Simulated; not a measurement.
# SiC/TaC: a contact from a semiconductor to a metal, part 5 of 5

Wanted: barrier heights, local density of states and T(E) for SiC/TaC. The semiconductor is SiC zinc blende(111), undoped, with its far face capped by hydrogen, and the metal is TaC rock salt(111), in direct contact. After relaxation the nearest pair at the metal is Ta–Si at 3.00 Å, at a slant. The common net has a side of 3.097 Å, which strains the semiconductor by +0.0 % and the metal by -2.2 %, against typed lattice constants near PBE's. The first steps treat the bulk crystals alone.

PBE DFT, plane waves, PAW files (the session's first sound run).

So far. Step 6 (T(E) from the semiconductor into the metal, atomic …): The semiconductor's channels close between -0.85 and +0.60 eV. In the worse lead the potential repeats within 13 meV, which the program lets pass. At one or more of this run's solves the program warned of density in the dipole ramp over its bound, where dipole, forces and levels can be off.

**7. The same cell, other settings**

This step: PBE DFT, plane waves, PAW files; ballistic transmission by layer matching between semi-infinite leads; changed: output.transmission.e_range = [-3, 3], output.transmission.de = 0.02.

System of this step: SiC/TaC. The cell holds 34 atoms: 16 C, 10 Si, 7 Ta and 1 H. Cell: a = 3.097 Å, b = 3.097 Å, c = 56.638 Å, α = 90.0°, β = 90.0°, γ = 120.0°. Regions: left electrode, 14 atoms (7 C and 7 Si); barrier, 6 atoms (3 C and 3 Si); right electrode, 13 atoms (7 Ta and 6 C). Vacuum lies along c.

This run repeats an earlier one, its twin (the mis run, 6 atomic planes between the electrodes), with two settings changed (output.transmission.e_range, output.transmission.de; files written aside). It is meant to test what the energy window and step decide. Where the input is shown as a difference, that is against the step before, not the twin.

The input, input.yaml:

```yaml
crystal:
  lattice:
    - [3.097, 0.0, 0.0]
    - [-1.5485, 2.6820806755, 0.0]
    - [0.0, 0.0, 56.6377765284]
  atoms:
    - { symbol: C, position: [0.66666667, 0.33333333, 0.1430140888] }
    - { symbol: Si, position: [0.0, 0.0, 0.1541746493] }
    - { symbol: C, position: [0.0, 0.0, 0.1876604818] }
    - { symbol: Si, position: [0.33333333, 0.66666667, 0.1988210423] }
    - { symbol: C, position: [0.33333333, 0.66666667, 0.2323068748] }
    - { symbol: Si, position: [0.66666667, 0.33333333, 0.2434674354] }
    - { symbol: C, position: [0.66666667, 0.33333333, 0.2769532678] }
    - { symbol: Si, position: [0.0, 0.0, 0.2881138284] }
    - { symbol: C, position: [0.0, 0.0, 0.3215996609] }
    - { symbol: Si, position: [0.33333333, 0.66666667, 0.3327602214] }
    - { symbol: C, position: [0.33333333, 0.66666667, 0.3662460539] }
    - { symbol: Si, position: [0.66666667, 0.33333333, 0.3774066144] }
    - { symbol: C, position: [0.66666667, 0.33333333, 0.4108819484] }
    - { symbol: Si, position: [0.0, 0.0, 0.4220460832] }
    - { symbol: C, position: [0.0, 0.0, 0.4555327198] }
    - { symbol: Si, position: [0.33333333, 0.66666667, 0.4666899015] }
    - { symbol: C, position: [0.33333333, 0.66666667, 0.5001935055] }
    - { symbol: Si, position: [0.66666667, 0.33333333, 0.5113039541] }
    - { symbol: C, position: [0.66666667, 0.33333333, 0.5448718062] }
    - { symbol: Si, position: [0.0, 0.0, 0.5571905126] }
    - { symbol: Ta, position: [0.33333333, 0.66666667, 0.5997261824] }
    - { symbol: C, position: [0.66666667, 0.33333333, 0.6210531357] }
    - { symbol: Ta, position: [0.0, 0.0, 0.6446928594] }
    - { symbol: C, position: [0.33333333, 0.66666667, 0.6678643313] }
    - { symbol: Ta, position: [0.66666667, 0.33333333, 0.6910358031] }
    - { symbol: C, position: [0.0, 0.0, 0.7142072749] }
    - { symbol: Ta, position: [0.33333333, 0.66666667, 0.7373787467] }
    - { symbol: C, position: [0.66666667, 0.33333333, 0.7605502185] }
    - { symbol: Ta, position: [0.0, 0.0, 0.7837216903] }
    - { symbol: C, position: [0.33333333, 0.66666667, 0.8068931622] }
    - { symbol: Ta, position: [0.66666667, 0.33333333, 0.830064634] }
    - { symbol: C, position: [0.0, 0.0, 0.8532361058] }
    - { symbol: Ta, position: [0.33333333, 0.66666667, 0.8764075776] }
    - { symbol: H, position: [0.66666667, 0.33333333, 0.1235924224] }
kpoints:
  mp_grid: { grid: [12, 12, 1] }
scf:
  occupations: { method: fermi_dirac, width: 0.1 }
  max_iter: 150
hamiltonian:
  xc: pbe
efield:
  axis: 3
  dipole_correction: true
output:
  transmission:
    kmesh: [18, 18]
    e_range: [-3, 3]
    de: 0.02
    leads: [[5, 7], [26, 28]]
  dos: { projected: true, e_range: [-6, 5], de: 0.05 }
  write_potential: true
  write_density: true
  volumetric_format: npy
```

Launch:

```bash
$ dft run input.yaml --threads 4 --pin off --max-ram 10240MiB --backend cpu --events-out ev --progress --plain --runs-dir out
```

Numbers of over 12 decimals in the logs are rounded to 6 here.

Output:

```text
[...]
Crystal: 34 atoms, lattice volume = 470.456 Å³
Basis set: ecut = 420 eV, 9177 PW (Γ)
Bands: 132, of which v1, the nominal top of the filled ones, is band 98 counted from 1 (97 counted from 0)
Symmetry: 6 space group operations
[...]
k-points: 19 of 144 (time reversal used)
[...]
SCF iter   1: F=—  HF=-79924.278591 eV  |F-HF|=—  |Δ(HF+E_count)|=         —  Δρ=4.61e-3  dr2=5.05e0  ethr=1.77e-3  p=-0.099 e·Å  D=-3.82e-2 V/Å  ΔV_dip=2.16 eV  dr2_dipole=1.49e0  V_vac-E_F(+/−)=5.11/2.97 eV  ⟨swp⟩=10.2  Hψ=14016  notcnv=0  defer=150
[...]
SCF iter  17: F=-79924.203627 eV  HF=-79924.203627 eV  |F-HF|=7.32e-8  |Δ(HF+E_count)|=   6.53e-8  Δρ=2.65e-6  dr2=9.52e-8  ethr=5.10e-11  p=-0.063 e·Å  D=-2.44e-2 V/Å  ΔV_dip=1.38 eV  dr2_dipole=7.01e-9  V_vac-E_F(+/−)=4.82/3.46 eV  ⟨swp⟩=19.3  Hψ=12547  notcnv=0
[...]
SCF 1 converged in 17 iterations: F = -79924.203627 eV  dr2 = 9.52e-8
[...]
transmission: 184 of 1776 steps passed
transmission: 360 of 1776 steps passed
[...]
transmission: 1776 of 1776 steps passed
[...]
Second SCF, for the conductance: iteration 1, dr2 3.480e-1 eV
Second SCF, for the conductance: iteration 2, dr2 2.328e-2 eV
Second SCF, for the conductance: iteration 3, dr2 1.303e-3 eV
Second SCF, for the conductance: iteration 4, dr2 3.842e-4 eV
Second SCF, for the conductance: iteration 5, dr2 1.378e-4 eV
Second SCF, for the conductance: iteration 6, dr2 4.548e-5 eV
Second SCF, for the conductance: iteration 7, dr2 1.926e-5 eV
Second SCF, for the conductance: iteration 8, dr2 3.806e-6 eV
Second SCF, for the conductance: iteration 9, dr2 8.043e-7 eV
Second SCF, for the conductance: iteration 10, dr2 1.292e-7 eV
Second SCF, for the conductance: iteration 11, dr2 5.838e-8 eV
Second SCF, for the conductance: iteration 12, dr2 1.628e-8 eV
Second SCF, for the conductance: iteration 13, dr2 4.488e-9 eV
transmission: 184 of 1776 steps passed
transmission: 360 of 1776 steps passed
[...]
transmission: 1776 of 1776 steps passed
SCF converged after 17 iterations
Free energy (F): -79924.203627 eV
[...]
Internal energy: -79924.000080 eV  (E = F + TS)
E sigma→0 (E₀):  -79924.101853 eV
Entropy (-TS):   -0.203547 eV (-5.987 meV/atom)
Fermi energy:    9.957809 eV
Dipole field:    D = -0.024465 V/Å  (p = -0.063608 e·Å, saw-weighted, corrected)
Work function:   Φ+ = 4.8173 eV (in doubt: plateau slope 1.4e-1 eV/Å)   Φ− = 3.4533 eV
[...]
--- Band table (eV; the first three rows and the last of 19) ---
  k-point 0: bands = [... 94 lower, 9.2564, 9.2947, 9.3343, 9.6031, 9.6031, 9.8848, 10.0976, 10.0976, ... 30 higher]
  k-point 1: bands = [... 94 lower, 9.1822, 9.1869, 9.2478, 9.4272, 9.6829, 9.8358, 10.1971, 10.3321, ... 30 higher]
  k-point 2: bands = [... 94 lower, 8.8869, 8.9796, 9.2818, 9.6725, 9.7160, 10.1128, 10.1284, 10.6259, ... 30 higher]
  k-point 18: bands = [... 94 lower, 9.3100, 9.5980, 10.7889, 10.8419, 10.8829, 10.9769, 11.1662, 11.2899, ... 30 higher]
--- Transmission ---
  basis      : 73 plane waves across, 48 finite elements along
  points     : 37, standing for a mesh of 18 x 18
  filling    : by a second SCF (13 iterations) under fermi_dirac of width 0.025852 eV on a mesh of 36 x 36 x 3, whose Fermi level is 10.001017 eV; it warned of vacuum_density_over_bound
[...]
filled         : 115.6 meV over the level at which it is neutral
    channels       : 0.000000e0 a spin
    conductance    : 5.6523e3 S/m² at 300 K; may be off by some 0.0 % by where its bands' edges are placed, 275.8 % from the k-mesh, 98.1 % from the distance to neutral
    slowest decay  : 0.1858 /Å at (0.5000, 0.0000)
[...]
filled         : 12.4 meV over the level at which it is neutral
    channels       : 1.203704e0 a spin
[...]
slowest decay  : 0.3051 /Å at (0.3333, 0.3333)
  junction   : crystal 0 to crystal 1, 19.48 to 41.64 Å
    transmission   : 0.000000e0 a spin
    conductance    : 1.3944e2 S/m² at 300 K (1.0931e1 on every other point, 1.3950e2 on every other energy)
    error estimate : 0.0 % from the energy spacing and 0.0 % from band edges of the leads and from resonances (wavevectors taken as independent; lower de), 275.0 % from the k-mesh, 38.5 % from the steps of its leads' Hamiltonians or their offsets (lay more layers), 96.9 % from the distance to neutral
    resistance     : 7.0831e9 Ω µm² beyond half of each lead's own
```

The job ended after 38 min (4 threads of Arm Neoverse V1, shared host; peak memory 9.3 GiB).

Numbers from this step:

```
free energy                                   : -79924.2036 eV
Fermi energy                                  : 9.958 eV
potential step in the lower lead              : 2.6 meV
ballistic conductance of the lower lead       : 5652 S/m²
potential step in the upper lead              : 7.2 meV
ballistic conductance of the upper lead       : 1.13e15 S/m²
junction conductance                          : 139.4 S/m²
error estimates by source, in the log's order : 0, 0, 275, 38.5, 96.9 %
resistance-area product beyond the leads      : 7.08e9 Ω um²
```

One spin. The transmission, zone mean by energy, zero at the Fermi level of the second SCF:

energy (eV), transmission, zone mean and a bar:
```
  -3.0000      0.127 ################
  -2.7600      0.089 ############
  -2.5000      0.053 #######
  -2.2600      0.037 #####
  -2.0000      0.053 #######
  -1.8600      0.113 ###############
  -1.7600      0.098 #############
  -1.5000      0.209 ###########################
  -1.2600      0.155 ####################
  -1.0000      0.030 ####
  -0.7600      0.000 
  -0.5000      0.000 
  -0.2600      0.000 
   0.0000      0.000 
   0.2400      0.000 
   0.5000      0.000 
   0.7400      0.001 
   1.0000      0.003 
   1.2400      0.006 #
   1.5000      0.012 ##
   1.7400      0.037 #####
   2.0000      0.073 #########
   2.2400      0.110 ##############
   2.5000      0.144 ###################
   2.7400      0.159 #####################
   3.0000      0.232 ##############################
```

One spin. The open channels, zone mean by energy, zero at the Fermi level of the second SCF:

| energy (eV) | lower lead | upper lead |
| --- | --- | --- |
| -3.000 | 1.67 | 0.759 |
| -2.800 | 1.71 | 0.667 |
| -2.600 | 1.65 | 0.519 |
| -2.400 | 1.56 | 0.407 |
| -2.200 | 1.39 | 0.333 |
| -2.000 | 1.26 | 0.333 |
| -1.800 | 0.972 | 0.361 |
| -1.600 | 0.676 | 0.590 |
| -1.400 | 0.472 | 0.664 |
| -1.200 | 0.306 | 0.830 |
| -1.000 | 0.157 | 0.861 |
| -0.800 | 0 | 0.972 |
| -0.600 | 0 | 1.02 |
| -0.400 | 0 | 1.07 |
| -0.200 | 0 | 1.13 |
| 0.000 | 0 | 1.20 |
| 0.200 | 0 | 1.33 |
| 0.400 | 0 | 1.37 |
| 0.600 | 0.00926 | 1.46 |
| 0.800 | 0.0648 | 1.49 |
| 1.000 | 0.0648 | 1.65 |
| 1.200 | 0.139 | 1.78 |
| 1.400 | 0.176 | 1.80 |
| 1.600 | 0.231 | 1.64 |
| 1.800 | 0.306 | 1.88 |
| 2.000 | 0.343 | 2.10 |
| 2.200 | 0.472 | 2.14 |
| 2.400 | 0.528 | 2.27 |
| 2.600 | 0.602 | 2.19 |
| 2.800 | 0.639 | 1.87 |
| 3.000 | 0.769 | 1.76 |

Projected DOS an atom over height of the atomic layer and energy from the Fermi level. Layers: H C Si C Si C Si C Si C Si C Si C Si C Si C Si C Si Ta C Ta C Ta C Ta C Ta C Ta C Ta; projections on atoms miss part of the total, and the computed bands can run out at the top of the range; a column is the mean of 3 neighbouring layers, the last of those left over.

Ten even steps from '0' (0.00 states/eV) to '9' (1.92 states/eV), each cell a mean:
```
111111131113
111111132422
011111143547
000000143435
000000043436
000000042429
000000032326
000000021214
000000021213
000000131214
000000021109
000000010117
010101120115
121212111114
132322211000
132323210000
132323211111
132323222223
121222243343
111212168772
111212135541
111111122121
```
Columns: height of the atomic layer (Å) from 7.94 to 49.6 (not evenly spaced); rows upwards: energy from the Fermi level (eV) from -6 to 5.

At one or more of this run's solves the program warned of density in the dipole ramp over its bound, where dipole, forces and levels can be off.

**8. Outcome**

```json
{
  "valence edge of the semiconductor lead against the Fermi level, 6 planes": "-0.80 eV",
  "conduction edge of the semiconductor lead against the Fermi level, 6 planes": "+0.65 eV",
  "valence edge of the semiconductor lead against the Fermi level, 10 planes": "-0.85 eV",
  "conduction edge of the semiconductor lead against the Fermi level, 10 planes": "+0.60 eV"
}
```

In words: The metal's Fermi level lies in the gap of the semiconductor, 0.65 eV under the first conduction channel and 0.80 eV over the last valence one, as read in the lead, away from the contact; bands can bend on the way there. The edges are read from the typed mesh and energy grid, to 0.05 eV at best. Adding 4 atomic planes to the layer under the metal moves the conduction edge by -0.05 eV, about one grid step or less. The semiconductor is undoped and only a few nanometres thick, with its far face capped by hydrogen. A semilocal functional narrows gaps, and the two barriers add up to the gap, so their sum is too small. No spin-orbit coupling, phonons, disorder or image charges enter; the interfaces are ordered, one cell wide and lattice-matched by strain. Semilocal gaps are too small, which can bring a band edge of the barrier nearer to the Fermi level than it is.

[Logs are printed without paths, hosts, clocks, repeated set-up lines and the standing remarks that a program may print on its own settings, such as how far it seeks lower states.]

[Hosts, paths, dates, database ids (printed as entryN), source tags and the programs' standing remarks are cut or masked in the printed files.]
